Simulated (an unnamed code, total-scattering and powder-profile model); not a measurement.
# Local structure from G(r)

The sample is crystalline NaBe6Ni. Simulated PDF in the usual small-box form: Gaussian pair peaks weighted by bi bj/⟨b⟩² (atomic numbers for X-rays), the baseline −4πρ₀r, resolution damping and a Fourier cut at Qmax. Settings: X-ray weights (bi = Z), Uiso Ni 0.0086, Na 0.0095, Be 0.0109 Å², Qmax 27 Å⁻¹, Qdamp 0.04 Å⁻¹, Qbroad 0.01 Å⁻¹, δ₂ 2 Å², r up to 20.0 Å.

| r (Å) | G (Å⁻²) |
| --- | --- |
| 0.90 | -1.14 |
| 1.10 | -1.39 |
| 1.20 | -1.51 |
| 1.40 | -1.76 |
| 1.50 | -1.88 |
| 1.70 | -2.13 |
| 1.80 | -2.26 |
| 2.00 | -1.99 |
| 2.20 | 2.29 |
| 2.30 | 3.80 |
| 2.50 | 2.58 |
| 2.60 | 1.20 |
| 2.80 | -1.41 |
| 3.00 | -1.66 |
| 3.10 | -0.99 |
| 3.30 | -2.80 |
| 3.40 | -2.40 |
| 3.60 | 2.23 |
| 3.70 | 2.79 |
| 3.90 | 0.23 |
| 4.10 | -2.01 |
| 4.20 | -1.33 |
| 4.40 | 1.58 |
| 4.50 | 2.37 |
| 4.70 | 4.43 |
| 4.80 | 2.77 |
| 5.00 | -3.41 |
| 5.20 | -5.02 |
| 5.30 | -4.33 |
| 5.50 | -1.36 |
| 5.60 | -0.84 |
| 5.80 | 0.45 |
| 6.00 | 7.21 |
| 6.10 | 7.58 |
| 6.30 | 1.41 |
| 6.40 | 0.45 |
| 6.60 | 0.74 |
| 6.70 | -0.41 |
| 6.90 | -2.02 |
| 7.10 | -0.89 |
| 7.20 | -1.39 |
| 7.40 | -4.55 |
| 7.50 | -4.24 |
| 7.70 | -0.06 |
| 7.90 | 2.59 |
| 8.00 | 2.10 |
| 8.20 | 0.30 |
| 8.30 | -0.76 |
| 8.50 | -0.48 |
| 8.60 | 0.24 |
| 8.80 | 1.45 |
| 9.00 | 0.85 |
| 9.10 | -2.23 |
| 9.30 | -2.73 |
| 9.40 | -0.82 |
| 9.60 | 0.86 |
| 9.70 | 2.35 |
| 9.90 | 3.44 |
| 10.10 | 3.20 |
| 10.20 | 3.65 |
| 10.40 | 0.48 |
| 10.50 | -1.72 |
| 10.70 | -4.62 |
| 10.90 | -3.52 |
| 11.00 | -2.86 |
| 11.20 | -1.36 |
| 11.30 | -1.38 |
| 11.50 | -0.41 |
| 11.60 | 1.26 |
| 11.80 | 2.69 |

**Question.** Assign the peaks at low r and give the coordination.

| maximum (Å) | G (Å⁻²) | heaviest pairs near it |
| --- | --- | --- |
| 2.32 | 3.8 | Ni–Be 2.239 to 2.285 Å, 6 per Ni on average; Na–Be 2.381 to 2.393 Å, 4 per Na on average |
| 3.10 | -1.0 | Ni–Na 3.123 Å, 2 per Ni on average |
| 3.68 | 2.8 | Ni–Na 3.595 Å, 4 per Ni on average; Ni–Ni 3.769 Å, 2 per Ni on average |

Weights bi bj/⟨b⟩² an atom pair: Ni–Ni 12.64, Ni–Na 4.97, Ni–Be 1.81, Na–Na 1.95, Na–Be 0.71, Be–Be 0.26.

Further pairs under 3.3 Å, not among the heaviest above: Be–Be 2.082 Å, 0.7 per Be; Be–Be 2.253 Å, 1.3 per Be; Be–Be 2.280 Å, 0.3 per Be; Be–Be 2.304 Å, 0.7 per Be; Ni–Be 2.463 Å, 2 per Ni; Na–Be 2.467 Å, 4 per Na.

Below the shortest distance G follows −4πρ₀r with ρ₀ = 0.1003 Å⁻³, a slope of -1.260 Å⁻³. The cut at Qmax adds ripples of period 2π/Qmax = 0.23 Å.

The structure:

Space group Amm2 (no. 38), a = 3.7694 Å, b = 5.4547 Å, c = 7.7618 Å.

```
site  atom    x       y       z
  2a    Ni    0     1/2  0.4007
  2b    Na  1/2     1/2  0.0798
  2b    Be  1/2     1/2  0.6341
  4e    Be  1/2  0.7910  0.8492
  2a    Be    0     1/2  0.8655
  4d    Be    0  0.7748  0.1489
```

A made-up structure: cell and coordinates come from a PBE relaxation of a made-up starting structure.

The run (unnamed code, cell relaxation, PBE, spin-polarised, NaBe6Ni, 8 atoms, k-mesh 7×6×6, cutoff 420 eV) took 2.1 min on 4 threads of Intel Xeon at 2.80GHz (Skylake/Cascade Lake), shared host.

[Logs are printed without paths, hosts, clocks, repeated set-up lines and the standing remarks that a program may print on its own settings, such as how far it seeks lower states.]

[A formula made up here can match a known compound.]
